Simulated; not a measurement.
# Quasiparticle gap of InSe/InSe/InSe (GaSe type multilayer), part 3 of 3

How far does one-shot GW move the PBEsol gap of InSe/InSe/InSe (GaSe type multilayer)?

PBEsol, then G0W0 on it, plane waves, PAW. Known limits of the many-body steps: finite bands, screening cutoff and k mesh; no spin-orbit coupling in G0W0; d shells not analysed; screening cutoff under 40 eV in some runs.

So far. Step 3 (The PBEsol band structure): Over mesh and path the gap is 0.910 eV, from k = (0.100, 0.000, 0.000) to k = Γ. The least direct gap found is 0.998 eV, at k = Γ. On the 6×6×1 mesh alone the same run gives 0.995 eV, so that mesh misses an edge of PBEsol: 0.995 − 0.910 = +0.085 eV. Step 4 (G0W0 on the 6×6×1 mesh): Over 6 of 7 irreducible mesh points the G0W0 gap is 1.610 eV, direct, at k = Γ. The PBEsol gap of this run on the mesh is 0.995 eV.

### 5. Spin-orbit coupling

This run has two-component orbitals with spin-orbit coupling.

This step: DFT, PBEsol with spin-orbit coupling, plane waves, PAW.

Contents of input.yaml:

```yaml
crystal:
  lattice:
    - [3.9546242821, 0.0, 0.0]
    - [-1.9773121411, 3.4248050907, 0.0]
    - [0.0, 0.0, 66.5]
  atoms:
    - { symbol: In, position: [0.3333333333, 0.6666666667, 0.3980441747] }
    - { symbol: In, position: [0.3333333333, 0.6666666667, 0.3566614305] }
    - { symbol: Se, position: [0.6666666667, 0.3333333333, 0.4174935535] }
    - { symbol: Se, position: [0.6666666667, 0.3333333333, 0.3371525813] }
    - { symbol: In, position: [0.6666666667, 0.3333333333, 0.5206742294] }
    - { symbol: In, position: [0.6666666667, 0.3333333333, 0.4793257706] }
    - { symbol: Se, position: [0.3333333333, 0.6666666667, 0.540106907] }
    - { symbol: Se, position: [0.3333333333, 0.6666666667, 0.459893093] }
    - { symbol: In, position: [0.3333333333, 0.6666666667, 0.6433385695] }
    - { symbol: In, position: [0.3333333333, 0.6666666667, 0.6019558253] }
    - { symbol: Se, position: [0.6666666667, 0.3333333333, 0.6628474187] }
    - { symbol: Se, position: [0.6666666667, 0.3333333333, 0.5825064465] }
  periodic: [true, true, false]
kpoints:
  mp_grid: { grid: [6, 6, 1] }
  band_path:
    path:
      - [0.0, 0.0, 0.0]
      - [0.5, 0.0, 0.0]
      - [0.3333333333, 0.3333333333, 0.0]
      - [0.1, 0.0, 0.0]
    npoints: 1
hamiltonian:
  xc: pbesol
scf:
  occupations: { method: fermi_dirac, width: 0.02 }
  n_extra_bands: 16
magnetization:
  noncollinear: true
  spin_orbit: true
output:
  eigenvalues: true
  forces: true
  stress: true
```

Command:

```
$ dft run input.yaml --threads 3 --pin off --max-ram 92160MiB --backend cuda --events-out ev --progress --plain --runs-dir out --devices 1 --max-vram 13GiB
```

Numbers of over 12 decimals in the logs are rounded to 6 here.

The program printed:

```text
[...]
GPUs: using 1 of 1 available (devices: 1).
[...]
non-collinear run that drives no moment, with spin-orbit: no starting moment large enough to seed its density (crystal.atoms[].spin), no starting occupations that ask for one, no magnetisation constraint and no magnetic field, so the semilocal B_xc is pinned to zero
[...]
GPU FFT provider: cuFFT
GPU libraries: cuBLAS 13.8.2, cuFFT 12.4.0, cuSOLVER 12.3.4
Crystal: 12 atoms, lattice volume = 900.664 Å³
Basis set: ecut = 420 eV, 17827 PW (Γ), exchange–correlation on 54×54×900 points (8 copies of the dense FFT grid, shifted against one another)
Bands: 190, of which v1, the nominal top of the filled ones, is band 174 counted from 1 (173 counted from 0)
Symmetry: 12 space group operations + 12 with time reversal
[...]
k-points: 7 of 36 (time reversal used)
Projection manifold: j_resolved (fully-relativistic pseudo-atomic orbitals)
[...]
GPU buffer pool allocated for 328050 grid points (all kernels)
[...]
SCF iter   1: F=—  HF=-65716.937500 eV  |F-HF|=—  |Δ(HF+E_count)|=         —  Δρ=1.81e-2  dr2=5.14e0  dr2_m=0.00e0 (ungated)  ethr=2.98e-3  |M|=0.00e0 ∫|m|=0.00e0 μB  |m|>n=0.0e0 m-floor=0.0e0 τ_xc=0.0e0  β_m=0.30  ⟨swp⟩=1.3  Hψ=9957  notcnv=0
[...]
spin=Noncollinear: Resta preconditioning applied to the charge; magnetization (m_x, m_y, m_z) channels mix plain (no charge-response kernel on spin).
[...]
site 10: m = (+0.0000, +0.0000, +0.0000) μB, |m| = 0.0000 μB  (R = 1.08 Å)
  site 11: m = (+0.0000, +0.0000, +0.0000) μB, |m| = 0.0000 μB  (R = 1.08 Å)
Free energy (F): -65715.550064 eV
[...]
Internal energy: -65715.550064 eV  (E = F + TS)
E sigma→0 (E₀):  -65715.550064 eV
Fermi energy:    -5.019745 eV
[...]
--- Forces (eV/Å), atoms counted from 1 ---
  atom   1  In     0.00000000     0.00000000    -0.03618488
  atom   2  In     0.00000000     0.00000000    -0.04923325
  atom   3  Se     0.00000000    -0.00000000    -0.01206774
  atom   4  Se    -0.00000000    -0.00000000    -0.05988787
  atom   5  In    -0.00000000    -0.00000000    -0.01777061
  atom   6  In    -0.00000000    -0.00000000     0.01777061
  atom   7  Se    -0.00000000     0.00000000    -0.00408585
  atom   8  Se     0.00000000     0.00000000     0.00408585
  atom   9  In     0.00000000     0.00000000     0.04923325
  atom  10  In     0.00000000     0.00000000     0.03618488
  atom  11  Se    -0.00000000    -0.00000000     0.05988787
  atom  12  Se     0.00000000    -0.00000000     0.01206774
  max |Σ_I F_I| component: 5.09e-17 eV/Å
--- 2D stress c σ (N/m, compression-positive) ---
        3.806819       0.000000       0.000000
        0.000000       3.806819       0.000000
        0.000000       0.000000       0.000000
  P = ½ c Tr σ = 3.8068 N/m
--- Band table (eV; the first three rows and the last of 7) ---
  k-point 0: bands = [... 170 lower, -6.0956, -6.0956, -5.5141, -5.5141, -4.5490, -4.5490, -3.9901, -3.9901, ... 12 higher]
  k-point 1: bands = [... 170 lower, -5.8751, -5.8751, -5.5337, -5.5337, -3.4026, -3.4026, -3.2312, -3.2312, ... 12 higher]
  k-point 2: bands = [... 170 lower, -6.3715, -6.3715, -6.2897, -6.2897, -3.8138, -3.8138, -3.5772, -3.5772, ... 12 higher]
  k-point 6: bands = [... 170 lower, -6.9409, -6.8747, -6.8504, -6.7803, -3.8769, -3.8741, -3.6161, -3.5934, ... 12 higher]
[key lines of the parts left out:]
SCF converged after 11 iterations
Magnetization: |M| = 0.0000 μB,  M = (+0.0000, +0.0000, +0.0000) μB
```

It took 15 s on 1 × NVIDIA H100 80GB HBM3 (shared by 6 runs) with 3 threads of AMD EPYC 7R13 (Zen 3), shared host; peak memory 1.7 GiB.

Numbers from this step:

| Item | Value |
| --- | --- |
| gap | 0.8944 eV |
| valence top at | k = (0.100, 0.000, 0.000) |
| conduction bottom at | Γ |
| least direct gap | 0.9651 eV |
| cell height | 66.50 Å |
| thickness between outer atoms | 21.66 Å |
| ionisation potential (top face) | 5.443 eV |
| electron affinity (top face) | 4.549 eV |

Over mesh and listed points the gap is 0.894 eV, from k = (0.100, 0.000, 0.000) to k = Γ. The least direct gap found is 0.965 eV, at k = Γ. On the 6×6×1 mesh alone the same run gives 0.965 eV, so that mesh misses an edge of PBEsol+SOC: 0.965 − 0.894 = +0.071 eV. PBEsol+SOC against PBEsol: 0.894 − 0.910 = −0.016 eV, with the same mesh, set of files (read in its fully relativistic form for the spin-orbit run) and cutoff, and both edges at the same k points. The spin-orbit run sees mesh and listed points alone, so its gap is an upper bound: the coupling can move an edge off these points, the more so as this crystal has no centre of inversion, and the change over the zone, its sign included where it is small, is not known.

### 6. The runs together

Each gap is the least one over the points named; times are wall times on shared hosts, not benchmarks. A G0W0 time includes the run's own self-consistent start. Runs with listed points see these and the mesh alone, so an edge that moves elsewhere is missed. Rows marked * are further runs, not shown as steps, whose inputs differ from the G0W0 step on the same start in the columns given; solver thresholds can differ too.

| level | mesh | files, cutoff | bands summed, screening | points | gap (eV) | valence top | conduction bottom | least direct gap (eV) | time |
| --- | --- | --- | --- | --- | --- | --- | --- | --- | --- |
| PBEsol | 6×6×1 | soft_2 PAW, 420 eV | - | mesh and path | 0.910 | (0.100, 0.000, 0.000) | Γ | 0.998 | 13 s |
| PBEsol+SOC | 6×6×1 | soft_2 PAW, 420 eV | - | mesh and listed points | 0.894 | (0.100, 0.000, 0.000) | Γ | 0.965 | 15 s |
| G0W0@PBEsol* | 6×6×1 | soft_2 PAW, 420 eV | 566, 38 eV | 6 of 7 irreducible mesh points | 1.588 | Γ | Γ | 1.588 | 86 s |
| G0W0@PBEsol | 6×6×1 | soft_2 PAW, 420 eV | 1284, 70 eV | 6 of 7 irreducible mesh points | 1.610 | Γ | Γ | 1.610 | 3.9 min |

### 7. What came out

| Quantity | Value |
| --- | --- |
| PBEsol gap over mesh and path | 0.910 eV, from k = (0.100, 0.000, 0.000) to k = Γ |
| G0W0@PBEsol gap over 6 of 7 irreducible mesh points | 1.610 eV, direct, at k = Γ |
| PBEsol+SOC gap over mesh and listed points | 0.894 eV |
| GW settings | 6×6×1 mesh, 1197 empty bands, screening to 70 eV |
| known limits | finite bands, screening cutoff and k mesh; no spin-orbit coupling in G0W0; d shells not analysed; screening cutoff under 40 eV in some runs |

What this shows: Over 6 of 7 irreducible mesh points the G0W0 gap is 1.610 eV, direct, at k = Γ. The PBEsol gap of this run on the mesh is 0.995 eV. Other states bound it: the two that bound the G0W0 gap lie 0.998 eV apart in PBEsol, so state for state the correction is 1.610 − 0.998 = +0.612 eV, while gap against gap it is 1.610 − 0.995 = +0.615 eV. The valence state moves by −5.768 − (−5.557) = −0.211 eV and the conduction state by −4.158 − (−4.559) = +0.401 eV, on the run's own scale; with 566 bands the edge states move by +0.080 and +0.669 eV, so the split between the edges depends on the bands and cutoff. Over mesh and path, PBEsol puts the valence top at k = (0.100, 0.000, 0.000), where no G0W0 correction was computed. The G0W0 gap over the whole zone is therefore not known from this run; at its settings it can only be equal to or under the 1.610 eV found, and no correction is carried over from another point. For the start itself the gap is 0.910 eV over mesh and path and 0.995 eV on the mesh of the G0W0 run. From 566 bands and 38 eV to 1284 bands and 70 eV the gap moves by 1.610 − 1.588 = +0.022 eV; bands and screening cutoff rise together, so their parts are not told apart. Two runs can't test a law of convergence, so the limit is not known. PBEsol+SOC against PBEsol: 0.894 − 0.910 = −0.016 eV, with the same mesh, set of files (read in its fully relativistic form for the spin-orbit run) and cutoff, and both edges at the same k points. The spin-orbit run sees mesh and listed points alone, so its gap is an upper bound: the coupling can move an edge off these points, the more so as this crystal has no centre of inversion, and the change over the zone, its sign included where it is small, is not known. What spin-orbit coupling does to the G0W0 levels was not computed, so no sum with the G0W0 gap is formed. For the G0W0 step: the program marks 1 of the 48 corrected levels as in doubt (Σc rises), neither edge state among them. The G0W0 runs are scalar-relativistic. One-shot GW is known to converge slowly in bands for compounds with shallow d shells. The cell holds In; the filling of the d shell and its place against the gap were not analysed here. No pair of G0W0 runs that differ in the mesh alone is shown (6×6×1 is a supercell whose nearest images lie 24 Å apart), so the error from the mesh is not known here. G0W0 is shown with one set of atomic data (soft_2 PAW), so the error from the files is not known here. A screening cutoff under 40 eV is crude: G0W0@PBEsol with 566 bands at 38 eV.

[Paths, hosts, dates, memory and timing lines, banners, echoed tables and standing remarks are left out of the program output.]

[Logs are printed without paths, hosts, clocks, repeated set-up lines and the standing remarks that a program may print on its own settings, such as how far it seeks lower states.]

[Runs of the session that timed out or met a known fault of the program may be left out.]

[Cells called generated may have been cut or substituted from an entry of the Crystallography Open Database or the Materials Project.]

[Hosts, paths, dates, database ids (printed as entryN), source tags and the programs' standing remarks are cut or masked in the printed files.]
